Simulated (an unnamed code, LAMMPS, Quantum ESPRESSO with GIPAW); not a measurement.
# Reading the 27Al spectrum of a model aluminate glass

The model is an aluminate glass of 26 atoms, Al8Ba3O15, relaxed by DFT. Its 27Al parameters were calculated by GIPAW (PBE, shifts against aqueous Al3+), field gradients by PAW.

```csv
line,δ_iso (ppm),span on the shift scale (ppm),|C_Q| (MHz),η_Q
1,89.3,23.1,3.25,0.84
2,88.1,51.2,5.77,0.60
3,79.9,29.8,4.09,0.82
4,78.7,44.1,17.26,0.16
5,78.0,41.0,6.04,0.21
6,71.8,80.0,10.01,0.28
7,67.7,54.1,8.52,0.84
8,54.2,61.1,5.02,0.59
```

**Question.** What surrounds the Al atoms behind each line?

In the model: Al[4]: lines 1, 2, 3, 4, 5, 6, 7; Al[5]: line 8. The classes stand apart in shift or in quadrupolar coupling.

```csv
atom,surroundings,further,mean bond (Å),bridge angle (°),δ_iso (ppm)
Al6,Al[4],next 5 Al (an anion bridges three),1.763,116,89.3
Al2,Al[4],next 4 Al,1.764,121,88.1
Al5,Al[4],next 4 Al,1.778,136,79.9
Al8,Al[4],next 5 Al (an anion bridges three) (a shared edge),1.783,133,78.7
Al7,Al[4],next 4 Al,1.789,134,78.0
Al1,Al[4],next 5 Al (an anion bridges three) (a shared edge),1.790,143,71.8
Al3,Al[4],next 5 Al (an anion bridges three),1.829,130,67.7
Al4,Al[5],next 6 Al (an anion bridges three) (a shared edge),1.910,139,54.2
```

Higher coordination shields Al: the mean shift drops by 25 ppm for each further neighbour, judged on single atoms in some classes. Over the 7 sites of class Al[4], δ_iso falls with the mean bond length, by 3.3 ppm for each 0.01 Å (correlation -0.92; few points, so a rough guide). The shares of structural units belong to this one small cell, cooled at 20 K/ps, and are not those of a real glass; strain and the lack of motion tend to raise C_Q of tetrahedral and modifier sites. In tests on four oxide crystals this set-up gave field gradients 4 to 9 % above those of a second PAW code at oxygen, and 6 % below at Al in corundum. Spin-orbit coupling is missing, which matters for the heavy atoms and their light neighbours. The k mesh (2×2×2, shifted) is coarse and was not converged for this cell. The reference line of 27Al has a scatter of 4.0 ppm.

Wall times in the study that this comes from, which may hold more runs than are used here (PBE, Ba3Al8O15, 26 atoms, k-mesh 2×2×2), on shared hosts:

| program | run | cutoff | hardware | wall time |
| --- | --- | --- | --- | --- |
| unnamed code | SCF and fields at the nuclei | 420 eV | 4 threads of Arm Neoverse V2 | 7.8 s |

Each time is that of one step. Some steps read the files of earlier runs, which need not all be listed here.

[Logs are printed without paths, hosts, clocks, repeated set-up lines and the standing remarks that a program may print on its own settings, such as how far it seeks lower states.]

[Hosts, paths, dates, database ids (printed as entryN), source tags and the programs' standing remarks are cut or masked in the printed files.]

[Where a shifted k mesh is named, it is that of the shielding runs; field gradients and relaxations by the unnamed code can have run on the unshifted mesh.]

[This study's Quantum ESPRESSO runs used a patched development version (8.0dev).]
